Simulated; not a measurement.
## alpha-Al2Se3 ferroelectric layer monolayer: gap against applied field, fitted and tested on a withheld row

System: alpha-Al2Se3 ferroelectric layer monolayer, 3 Se and 2 Al in the cell. Cell as run: a = 3.742, b = 3.742, c = 24.255 Å, angles 90.0, 90.0, 120.0°, 5 atoms. From the study “Alpha-Al2Se3 ferroelectric layer monolayer in a perpendicular field”.

Method: plane-wave DFT, PBE-D3(BJ), built-in PAW; response to a field along the normal, atoms held. The program's warnings: xc potential rough in thin density. Semilocal functionals give gaps that are too small, and excitons are not included. The field series itself is without spin-orbit coupling.

The smaller of the gaps on the path and on the k-mesh, counted as 0 under 0.03 eV.

The table, with one value held back:

```csv
applied field (V/Å),gap (eV)
-0.3,1.7249
-0.1,1.6615
0,1.6285
0.1,?
0.5,1.4511
```

Q: Choose a law, fit it, and give the withheld gap (applied field = 0.1 V/Å).

**Law.** A field shifts band edges to first order where they sit on different layers and to second order through mixing, so the gap is fitted as a parabola in the field. In symbols, E_g = c0 + c1 F + c2 F², with gap in eV.

**Fit.** Least squares on 4 rows gives c0 = 1.62851, c1 = -0.333874 and c2 = -0.041911.

```csv
applied field (V/Å),computed,fit,computed − fit
-0.3,1.7249,1.72490,0.00000
-0.1,1.6615,1.66148,0.00002
0,1.6285,1.62851,-0.00001
0.5,1.4511,1.45110,0.00000
```

The linear term is -0.334 eV per V/Å and the quadratic one -0.0419 eV per (V/Å)².

**Prediction.** At applied field = 0.1 V/Å the law predicts 1.59470 eV. The computed value is 1.5942 eV, 0.00050 below the prediction (under 0.1 % of it). The row lies between fitted rows, so this is an interpolation.

Measured cost of this study's runs, whether or not they are used above (PBE-D3(BJ), Al2Se3, 5 atoms, k-mesh 12×12×1, cutoff 420 eV), all on 4 threads of Intel Xeon Platinum 8488C (Sapphire Rapids), shared host:

| run | runs | wall time |
| --- | --- | --- |
| SCF, bands and DOS | 2 | 16 to 17 s each |
| SCF and bands | 3 | 7.1 to 8 s each |

[Logs are printed without paths, hosts, clocks, repeated set-up lines and the standing remarks that a program may print on its own settings, such as how far it seeks lower states.]

[Hosts, paths, dates, database ids (printed as entryN), source tags and the programs' standing remarks are cut or masked in the printed files.]

[Maps of the electrostatic potential energy from the program leave out the sawtooth potential of an applied field or a dipole correction, so their vacuum need not be flat; planar profiles and work functions include it.]
